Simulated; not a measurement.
# Simulated STM of Cr monolayer on W(100), started ferromagnetic, part 3 of 3

What would an STM show on Cr monolayer on W(100), started ferromagnetic at several biases?

Plane-wave DFT, PBE, built-in PAW (the session's first sound run).

So far, work function, upper face (eV): step 2 (relaxation) 3.94.

**3. Band densities for the images (continued)**

Level of this step: plane-wave DFT, PBE, built-in PAW; Tersoff-Hamann images.

Band density in the ca plane at fractional y = 0.000, with atoms of W and Cr within 0.2 Å of it.

Values in Å⁻³, 7 rows by 16 columns, each cell a mean:
```
0.01 0.01 0.02 0.02 0.01 0.02 0.02 0.00 0.11 0.09 0.01 0.00 0.00 0.00 0.00 0.00
0.03 0.04 0.02 0.01 0.01 0.01 0.01 0.01 0.02 0.01 0.00 0.00 0.00 0.00 0.00 0.00
0.07 0.11 0.02 0.01 0.03 0.01 0.01 0.02 0.01 0.01 0.00 0.00 0.00 0.00 0.00 0.00
0.06 0.09 0.02 0.02 0.02 0.01 0.01 0.02 0.01 0.01 0.00 0.00 0.00 0.00 0.00 0.00
0.06 0.09 0.02 0.01 0.03 0.01 0.01 0.02 0.01 0.01 0.00 0.00 0.00 0.00 0.00 0.00
0.02 0.03 0.02 0.01 0.01 0.02 0.02 0.01 0.02 0.02 0.01 0.00 0.00 0.00 0.00 0.00
0.00 0.01 0.02 0.02 0.00 0.02 0.02 0.00 0.18 0.14 0.01 0.00 0.00 0.00 0.00 0.00
```
Columns run along c (16.0 Å, from fractional 0.31 to 0.95 of the cell), rows up along a (4.5 Å). Atoms in or near the plane, at fractional coordinates: W at (0.34, 0.50), W at (0.41, 0.00), W at (0.47, 0.50), W at (0.54, 0.00), W at (0.60, 0.50), Cr at (0.66, 0.00).

Band density in the ca plane at fractional y = 0.000, with atoms of W and Cr within 0.2 Å of it.

Values in units of 1e-1 Å⁻³, 7 rows by 16 columns, each cell a mean:
```
0.2 0.3 0.9 0.6 0.2 0.8 0.8 0.1 4.1 3.4 0.2 0.0 0.0 0.0 0.0 0.0
0.6 1.0 0.6 0.3 0.3 0.5 0.5 0.3 0.7 0.6 0.1 0.0 0.0 0.0 0.0 0.0
1.6 2.5 0.5 0.3 0.6 0.4 0.3 0.7 0.5 0.3 0.1 0.0 0.0 0.0 0.0 0.0
1.5 2.1 0.4 0.4 0.6 0.4 0.3 0.8 0.5 0.3 0.1 0.0 0.0 0.0 0.0 0.0
1.4 2.2 0.5 0.2 0.6 0.4 0.3 0.6 0.5 0.4 0.1 0.0 0.0 0.0 0.0 0.0
0.4 0.7 0.7 0.4 0.3 0.7 0.6 0.2 1.1 1.0 0.1 0.0 0.0 0.0 0.0 0.0
0.2 0.3 0.7 0.6 0.2 0.7 0.7 0.1 6.2 4.9 0.2 0.0 0.0 0.0 0.0 0.0
```
Columns run along c (16.0 Å, from fractional 0.31 to 0.95 of the cell), rows up along a (4.5 Å). Atoms in or near the plane, at fractional coordinates: W at (0.34, 0.50), W at (0.41, 0.00), W at (0.47, 0.50), W at (0.54, 0.00), W at (0.60, 0.50), Cr at (0.66, 0.00).

By hand: a state at energy E under a flat barrier decays with κ = 0.512 √(barrier in eV) Å⁻¹. For the window at +0.3 V the mean barrier is 3.93 − (+0.15) = 3.78 eV, so κ = 1.00 Å⁻¹ for states at the zone centre; the fit gives 1.12 Å⁻¹. It is larger, as for states with momentum along the surface, which decay faster.

Over the biases and setpoints the corrugation runs from 0.0051 to 0.28 Å.

**4. The same run with other settings**

A run with a changed input: it repeats the earlier run that gave the images with kpoints.mp_grid.grid from [14, 14, 1] to [4, 4, 1]; its output block differs too.

The input, input.yaml:

```yaml
crystal:
  lattice:
    - [4.4689148571, 0.0, 0.0]
    - [0.0, 4.4689148571, 0.0]
    - [0.0, 0.0, 24.7654074074]
  atoms:
    - { symbol: W, position: [0.0, 0.5, 0.3432206812] }
    - { symbol: W, position: [0.5, 0.0, 0.3432206812] }
    - { symbol: W, position: [0.0, 0.0, 0.407019349] }
    - { symbol: W, position: [0.5, 0.5, 0.407019349] }
    - { symbol: W, position: [0.0, 0.5, 0.4716774035] }
    - { symbol: W, position: [0.5, 0.0, 0.4716774035] }
    - { symbol: W, position: [0.0, 0.0, 0.5359407209] }
    - { symbol: W, position: [0.5, 0.5, 0.5359407209] }
    - { symbol: W, position: [0.0, 0.5, 0.6012544216] }
    - { symbol: W, position: [0.5, 0.0, 0.6012544216] }
    - { symbol: Cr, position: [0.0, 0.0, 0.6557123783], spin: 3.0 }
    - { symbol: Cr, position: [0.5, 0.5, 0.6557123783], spin: 3.0 }
magnetization:
  spin_polarized: true
kpoints:
  mp_grid: { grid: [4, 4, 1] }
hamiltonian:
  xc: pbe
scf:
  occupations: { method: fermi_dirac, width: 0.05 }
  convergence: { dr2_threshold: 1.0e-09 }
  n_extra_bands: 25
efield:
  axis: 3
  dipole_correction: true
  ramp_position: 0.97
  ramp_width: 0.06
output:
  band_densities: [{ e_range: [-1.0, 0] }, { e_range: [0, 1.0] }]
  write_potential: true
  write_density: true
  volumetric_format: npy
```

On the command line:

```bash
$ dft run input.yaml --threads 4 --pin off --max-ram 6144MiB --backend cpu --events-out ev --progress --plain --runs-dir out
```

Numbers of over 12 decimals in the logs are rounded to 6 here.

The log of the run:

```text
[...]
Crystal: 12 atoms, lattice volume = 494.595 Å³
Basis set: ecut = 420 eV, 9771 PW (Γ)
Bands: 109, of which v1, the nominal top of the filled ones, is band 84 counted from 1 (83 counted from 0)
Symmetry: 16 space group operations
k-points: 6 of 16
[...]
Starting moments: Σ|m| = 6 μB on 2 of 12 sites
[...]
SCF iter   1: F=—  HF=-110601.839459 eV  |F-HF|=—  |Δ(HF+E_count)|=         —  Δρ=5.59e-2 (↑5.59e-2 ↓2.67e-2)  dr2=1.20e2  dr2_m=1.98e0  M=2.448 μB ∫|m|=4.666 μB  β_m=0.51  ethr=3.10e-3  p=-0.000 e·Å  D=-9.22e-7 V/Å  ΔV_dip=0.00 eV  dr2_dipole=1.49e0  V_vac-E_F(+/−)=6.86/6.86 eV  ⟨swp⟩=9.2  Hψ=6236  notcnv=0  defer=5
[...]
SCF iter  17: F=-110594.444417 eV  HF=-110594.444417 eV  |F-HF|=2.33e-10  |Δ(HF+E_count)|=  1.02e-10  Δρ=5.84e-8 (↑5.84e-8 ↓3.28e-8)  dr2=1.67e-10  dr2_m=1.63e-12  M=3.871 μB ∫|m|=7.513 μB  ethr=1.00e-12  p=0.039 e·Å  D=1.44e-2 V/Å  ΔV_dip=-0.36 eV  dr2_dipole=5.42e-11  V_vac-E_F(+/−)=3.93/4.29 eV  ⟨swp⟩=11.6  Hψ=5205  notcnv=0
SCF 1 converged in 17 iterations: F = -110594.444417 eV  dr2 = 1.67e-10
[...]
SCF converged after 17 iterations
Magnetization: 3.8708 μB (85.9354 up, 82.0646 down)
Absolute magnetization: 7.5153 μB (∫|ρ↑−ρ↓|, with the PAW one-centre terms)
[...]
Per-site moments (μB) at R_I (Å): [(-0.198741, 1.128864), (-0.198741, 1.128864), (0.041645, 1.128864), (0.041645, 1.128864), (-0.042756, 1.131611), (-0.042756, 1.131611), (0.104942, 1.131611), (0.104942, 1.131611), (-0.372880, 1.076595), (-0.372880, 1.076595), (2.376145, 1.076595), (2.376145, 1.076595)]
Free energy (F): -110594.444417 eV
[...]
Internal energy: -110594.363893 eV  (E = F + TS)
E sigma→0 (E₀):  -110594.404155 eV
Entropy (-TS):   -0.080524 eV (-6.710 meV/atom)
Fermi energy:    5.614284 eV
Dipole field:    D = 0.014436 V/Å  (p = 0.039459 e·Å, saw-weighted, corrected)
Work function:   Φ+ = 3.9296 eV   Φ− = 4.2871 eV
[...]
--- Band table (eV; the first three rows and the last of 12) ---
  k-point 0 ↑: bands = [... 80 lower, 4.9615, 4.9615, 5.1261, 5.3667, 5.5077, 5.8338, 5.9361, 5.9361, ... 21 higher]
  k-point 1 ↑: bands = [... 80 lower, 5.0125, 5.0790, 5.0929, 5.2316, 5.3428, 5.3579, 5.9238, 6.0028, ... 21 higher]
  k-point 2 ↑: bands = [... 80 lower, 4.4899, 4.4899, 4.7134, 4.7134, 5.6051, 5.6051, 5.6218, 5.6218, ... 21 higher]
  k-point 5 ↓: bands = [... 80 lower, 5.6879, 5.6879, 5.8025, 5.8025, 6.1739, 6.1739, 6.3016, 6.3016, ... 21 higher]
--- Band densities, each state counted as filled ---
  window                                       electrons  max residual (eV)  cut levels
  e_range: [-1, 0]                   6.250000 + 5.625000             2.4e-6           0
  e_range: [0, 1]                    5.312500 + 5.500000             4.2e-4           0
```

Run time: 24 s. Hardware: 4 threads of AMD EPYC 7B13 (Zen 3), shared host; peak memory 1.7 GiB; 91 s of CPU time.

| quantity | this run | earlier run | difference |
| --- | --- | --- | --- |
| work function, upper face (eV) | 3.930 | 3.930 | -5.1e-4 |
| work function, lower face (eV) | 4.287 | 4.209 | 0.078 |
| dipole along the normal (e·Å) | 0.03946 | 0.03080 | 0.0087 |
| total moment (μB) | 3.871 | 4.160 | -0.29 |
| decay constant at -1 V (Å⁻¹) | 1.067 | 1.050 | 0.017 |
| corrugation at -1 V, setpoint from 3 Å (Å) | 0.04996 | 0.07450 | -0.025 |
| corrugation at -1 V, setpoint from 3 Å, polarised tip (Å) | 0.1028 | 0.1298 | -0.027 |
| decay constant at +1 V (Å⁻¹) | 0.9317 | 0.9725 | -0.041 |
| corrugation at +1 V, setpoint from 3 Å (Å) | 0.1998 | 0.2062 | -0.0064 |

What moves beyond 0.01 in its unit (for the dipole 0.5 % and 5e-5 e·Å, for corrugations under 0.1 Å a tenth of their size): dipole along the normal (+0.00866 e·Å), total moment (-0.289 μB), work function, lower face (+0.0779 eV), decay constant at +1 V (-0.0408 Å⁻¹) and corrugation at -1 V, setpoint from 3 Å (-0.0245 Å), among others.

The change shows in the results, which are not taken further.

**5. The same run with other settings: scf.algorithm = "density_mixing"**

Another changed input: it repeats the earlier run that gave the images with scf.algorithm to density_mixing; its output block differs too.

Changes to input.yaml since step 4:

```diff
@@ -21,3 +21,3 @@
 kpoints:
-  mp_grid: { grid: [4, 4, 1] }
+  mp_grid: { grid: [14, 14, 1] }
 hamiltonian:
@@ -28,2 +28,3 @@
   n_extra_bands: 25
+  algorithm: density_mixing
 efield:
```

The log of the run:

```text
[...]
Crystal: 12 atoms, lattice volume = 494.595 Å³
Basis set: ecut = 420 eV, 9771 PW (Γ)
Bands: 109, of which v1, the nominal top of the filled ones, is band 84 counted from 1 (83 counted from 0)
Symmetry: 16 space group operations
k-points: 36 of 196
[...]
Starting moments: Σ|m| = 6 μB on 2 of 12 sites
[...]
SCF iter   1: F=—  HF=-110601.797995 eV  |F-HF|=—  |Δ(HF+E_count)|=         —  Δρ=5.49e-2 (↑5.49e-2 ↓2.70e-2)  dr2=1.19e2  dr2_m=1.76e0  M=2.745 μB ∫|m|=4.814 μB  β_m=0.55  ethr=3.10e-3  p=-0.000 e·Å  D=-9.22e-7 V/Å  ΔV_dip=0.00 eV  dr2_dipole=1.05e0  V_vac-E_F(+/−)=6.90/6.90 eV  ⟨swp⟩=9.2  Hψ=37500  notcnv=0  defer=29
[...]
SCF iter  18: F=-110594.350711 eV  HF=-110594.350711 eV  |F-HF|=1.46e-11  |Δ(HF+E_count)|=  3.20e-10  Δρ=3.17e-8 (↑3.17e-8 ↓1.96e-8)  dr2=6.04e-11  dr2_m=1.03e-12  M=4.160 μB ∫|m|=7.181 μB  ethr=1.00e-12  p=0.031 e·Å  D=1.13e-2 V/Å  ΔV_dip=-0.28 eV  dr2_dipole=1.90e-11  V_vac-E_F(+/−)=3.93/4.21 eV  ⟨swp⟩=11.4  Hψ=29813  notcnv=0
SCF 1 converged in 18 iterations: F = -110594.350711 eV  dr2 = 6.04e-11
[...]
SCF converged after 18 iterations
Magnetization: 4.1600 μB (86.0800 up, 81.9200 down)
Absolute magnetization: 7.1838 μB (∫|ρ↑−ρ↓|, with the PAW one-centre terms)
[...]
Per-site moments (μB) at R_I (Å): [(-0.099133, 1.128864), (-0.099133, 1.128864), (0.028978, 1.128864), (0.028978, 1.128864), (-0.025985, 1.131611), (-0.025985, 1.131611), (0.090674, 1.131611), (0.090674, 1.131611), (-0.371690, 1.076595), (-0.371690, 1.076595), (2.382314, 1.076595), (2.382314, 1.076595)]
Free energy (F): -110594.350711 eV
[...]
Internal energy: -110594.258371 eV  (E = F + TS)
E sigma→0 (E₀):  -110594.304541 eV
Entropy (-TS):   -0.092340 eV (-7.695 meV/atom)
Fermi energy:    5.643502 eV
Dipole field:    D = 0.011268 V/Å  (p = 0.030800 e·Å, saw-weighted, corrected)
Work function:   Φ+ = 3.9301 eV   Φ− = 4.2092 eV
[...]
--- Band table (eV; the first three rows and the last of 72) ---
  k-point 0 ↑: bands = [... 80 lower, 4.9815, 4.9815, 5.1543, 5.3944, 5.4479, 5.8595, 5.9346, 5.9346, ... 21 higher]
  k-point 1 ↑: bands = [... 80 lower, 4.9711, 5.0572, 5.3517, 5.3852, 5.3906, 5.7673, 5.7896, 5.9225, ... 21 higher]
  k-point 2 ↑: bands = [... 80 lower, 5.0510, 5.1962, 5.2160, 5.3350, 5.5114, 5.6034, 5.7647, 6.0084, ... 21 higher]
  k-point 35 ↓: bands = [... 80 lower, 5.7244, 5.7244, 5.8249, 5.8249, 6.2016, 6.2016, 6.3322, 6.3322, ... 21 higher]
--- Band densities, each state counted as filled ---
  window                                       electrons  max residual (eV)  cut levels
  e_range: [-1, 0]                   6.408163 + 5.295918             1.9e-6           0
  e_range: [0, 1]                    5.025510 + 5.163265             4.8e-4           0
```

It took 2.9 min on 4 threads; peak memory 4.1 GiB.

Tip height over the top atom over a1 and a2. Constant current at the density 6.238e-04 e/Å^3, sample bias -1 V.

Ten even steps from '0' (2.966 Å) to '9' (3.040 Å), each cell a mean:
```
999877644221000000012244677899
998876543321100000112334567889
887766543322111111122334566778
666655443332222222223334455666
555544443333333333333334444555
443333333444445554444433333334
222223334455666666655443332222
111122334556777777765543322111
001112334567888988876543321110
000012334677899999877643321000
000012245678899999887654221000
000012244677899999877644221000
000112334567889998876543321100
111122334566778887766543322111
222223334455666666655443332222
333333334444555555544443333333
554444433333334443333333444445
666655443332222222223334455666
777765543322111111122334556777
988876543321110001112334567888
999877643321000000012334677899
999887644221000000012244678899
```
Columns: a1 from 0 to 0.967; rows upwards: a2 from 0 to 0.967.

Tip height over the top atom over a1 and a2. Constant current at the density 7.923e-04 e/Å^3, sample bias -1 V, tip polarisation 0.4 along the up spin.

Values in Å, 12 rows by 16 columns, each cell a mean:
```
3.06 3.05 3.04 3.02 2.99 2.97 2.95 2.94 2.94 2.95 2.96 2.98 3.00 3.03 3.04 3.06
3.04 3.03 3.02 3.01 2.99 2.98 2.97 2.96 2.96 2.96 2.97 2.98 3.00 3.02 3.03 3.04
3.01 3.01 3.00 3.00 2.99 2.99 2.99 2.99 2.99 2.99 2.99 2.99 3.00 3.00 3.00 3.01
2.98 2.98 2.98 2.99 3.00 3.01 3.01 3.02 3.02 3.02 3.01 3.00 2.99 2.99 2.98 2.98
2.95 2.95 2.97 2.98 3.00 3.02 3.04 3.05 3.05 3.04 3.03 3.01 2.99 2.97 2.96 2.95
2.94 2.94 2.96 2.98 3.00 3.03 3.05 3.06 3.06 3.05 3.04 3.02 2.99 2.97 2.95 2.94
2.94 2.95 2.96 2.98 3.00 3.03 3.04 3.06 3.06 3.05 3.04 3.02 2.99 2.97 2.95 2.94
2.96 2.96 2.97 2.98 3.00 3.02 3.03 3.04 3.04 3.03 3.02 3.01 2.99 2.98 2.97 2.96
2.99 2.99 2.99 2.99 3.00 3.00 3.00 3.01 3.01 3.01 3.00 3.00 2.99 2.99 2.99 2.99
3.02 3.02 3.01 3.00 2.99 2.99 2.98 2.98 2.98 2.98 2.98 2.99 3.00 3.01 3.01 3.02
3.05 3.04 3.03 3.01 2.99 2.97 2.96 2.95 2.95 2.95 2.97 2.98 3.00 3.02 3.04 3.05
3.06 3.05 3.04 3.02 2.99 2.97 2.95 2.94 2.94 2.94 2.96 2.98 3.00 3.03 3.05 3.06
```
Columns: a1 from 0 to 0.967; rows upwards: a2 from 0 to 0.967.

Tip height over the top atom over a1 and a2. Constant current at the density 9.410e-04 e/Å^3, sample bias +1 V.

Ten even steps from '0' (2.89 Å) to '9' (3.09 Å), each cell a mean:
```
999987654322100000122345678999
999887654432110001123445678899
888877654432221112223445677888
777766555443333333334455566777
666655555444444444444455555666
444444555555555655555555544444
333344455566677777666555444333
222233445667788888776654433222
111123445678889998887654432111
000122345678999999987654322100
000112346678999999987664321100
000122345678999999987654322100
001123445678899999887654432110
112223445677888888877654432221
333334455566777777766555443333
444444455555666666655555444444
655555555544444444444555555555
777666555444333333344455566677
888776654433222222233445667788
998887654432111111123445678889
999987654322100000122345678999
999987664321100000112346678999
```
Columns: a1 from 0 to 0.967; rows upwards: a2 from 0 to 0.967.

Tip height over the top atom over a1 and a2. Constant current at the density 9.135e-04 e/Å^3, sample bias +1 V, tip polarisation 0.4 along the up spin.

Ten even steps from '_' (2.84 Å) to '@' (3.12 Å), each cell a mean:
```
@@@@@@@@%%####**++==--::..__________..::--==++**####%%@@@@@@
@@@@@@%%%%##**++++==--::....______....::--==++++**##%%%%@@@@
%%%%%%%%####**++++==----::::......::::----==++++**####%%%%%%
########****++++++====------------------====++++++****######
**********++++++++==========================++++++++********
++++++++++++++++++++++++++**********++++++++++++++++++++++++
--------======++++++******##########******++++++======------
::::::::----==++++****####%%%%%%%%%%####****++++==----::::::
........::--==++++**##%%%%%%@@@@@@%%%%%%##**++++==--::......
______..::--==++****##%%@@@@@@@@@@@@@@%%##****++==--::..____
______..::--==++**####%%@@@@@@@@@@@@@@%%####**++==--::..____
______..::--==++**####%%@@@@@@@@@@@@@@%%####**++==--::..____
____....::--==++++**##%%%%@@@@@@@@@@%%%%##**++++==--::....__
....::::----==++++**####%%%%%%%%%%%%%%####**++++==----::::..
----------====++++++****##############****++++++====--------
==============++++++++******************++++++++============
******++++++++++++++++++++++++++++++++++++++++++++++++++****
######******++++++======--------------======++++++******####
%%%%%%####****++++==----::::::::::::::----==++++****####%%%%
@@@@%%%%%%##**++++==--::..............::--==++++**##%%%%%%@@
@@@@@@@@%%##****++==--::..__________..::--==++****##%%@@@@@@
@@@@@@@@%%####**++==--::..__________..::--==++**####%%@@@@@@
```
Columns: a1 from 0 to 0.967; rows upwards: a2 from 0 to 0.967.

| quantity | this run | earlier run | difference |
| --- | --- | --- | --- |
| work function, upper face (eV) | 3.930 | 3.930 | -7.7e-12 |
| work function, lower face (eV) | 4.209 | 4.209 | 4.3e-12 |
| dipole along the normal (e·Å) | 0.03080 | 0.03080 | 1.3e-12 |
| total moment (μB) | 4.160 | 4.160 | 2.1e-13 |
| decay constant at -1 V (Å⁻¹) | 1.050 | 1.050 | -7.3e-9 |
| corrugation at -1 V, setpoint from 3 Å (Å) | 0.07450 | 0.07450 | 1.8e-9 |
| corrugation at -1 V, setpoint from 3 Å, polarised tip (Å) | 0.1298 | 0.1298 | 1.5e-9 |
| decay constant at +1 V (Å⁻¹) | 0.9725 | 0.9725 | -4.5e-6 |
| corrugation at +1 V, setpoint from 3 Å (Å) | 0.2062 | 0.2062 | -8.1e-6 |

Nothing in the table moves by 0.01 in its unit (for the dipole 0.5 % and 5e-5 e·Å).

**6. What came out**

* work function: 3.93 eV
* filled states, sample bias -0.3 V, setpoint the mean density at 3 Å: corrugation 0.19 Å, highest over Cr
* filled states, sample bias -0.3 V, setpoint the mean density at 4.5 Å: corrugation 0.043 Å, highest over Cr
* filled states, sample bias -1 V, setpoint the mean density at 3 Å: corrugation 0.074 Å, highest over Cr
* filled states, sample bias -1 V, setpoint the mean density at 4.5 Å: corrugation 0.012 Å, highest over Cr
* filled states, sample bias -2 V, setpoint the mean density at 3 Å: corrugation 0.050 Å, highest over Cr
* filled states, sample bias -2 V, setpoint the mean density at 4.5 Å: corrugation 0.0051 Å, too flat to name a site
* empty states, sample bias +0.3 V, setpoint the mean density at 3 Å: corrugation 0.28 Å, highest over Cr
* empty states, sample bias +0.3 V, setpoint the mean density at 4.5 Å: corrugation 0.097 Å, highest over Cr
* empty states, sample bias +1 V, setpoint the mean density at 3 Å: corrugation 0.21 Å, highest over Cr
* empty states, sample bias +1 V, setpoint the mean density at 4.5 Å: corrugation 0.047 Å, highest over Cr
* empty states, sample bias +2 V, setpoint the mean density at 3 Å: corrugation 0.24 Å, highest over Cr
* empty states, sample bias +2 V, setpoint the mean density at 4.5 Å: corrugation 0.057 Å, highest over Cr

The bright spots lie over Cr in the filled states and over Cr in the empty states, with corrugations from 0.0051 to 0.28 Å. Between 3 and 5 Å the density falls as exp(−2κz) with κ from 0.91 to 1.12 Å⁻¹, so the current drops by a factor of 6.1 to 9.5 per ångström. A spin-polarised tip changes the corrugation; over all biases run the largest change is from 0.21 to 0.28 Å. The Tersoff-Hamann model takes an s-wave tip and leaves out forces between tip and sample. The in-plane cell was held at the value typed in, not relaxed. The magnetic order is the one reached from the typed start; other orders were not compared. Spin-orbit coupling is left out, which matters for the bands of elements this heavy.

[Logs are printed without paths, hosts, clocks, repeated set-up lines and the standing remarks that a program may print on its own settings, such as how far it seeks lower states.]

[Hosts, paths, dates, database ids (printed as entryN), source tags and the programs' standing remarks are cut or masked in the printed files.]
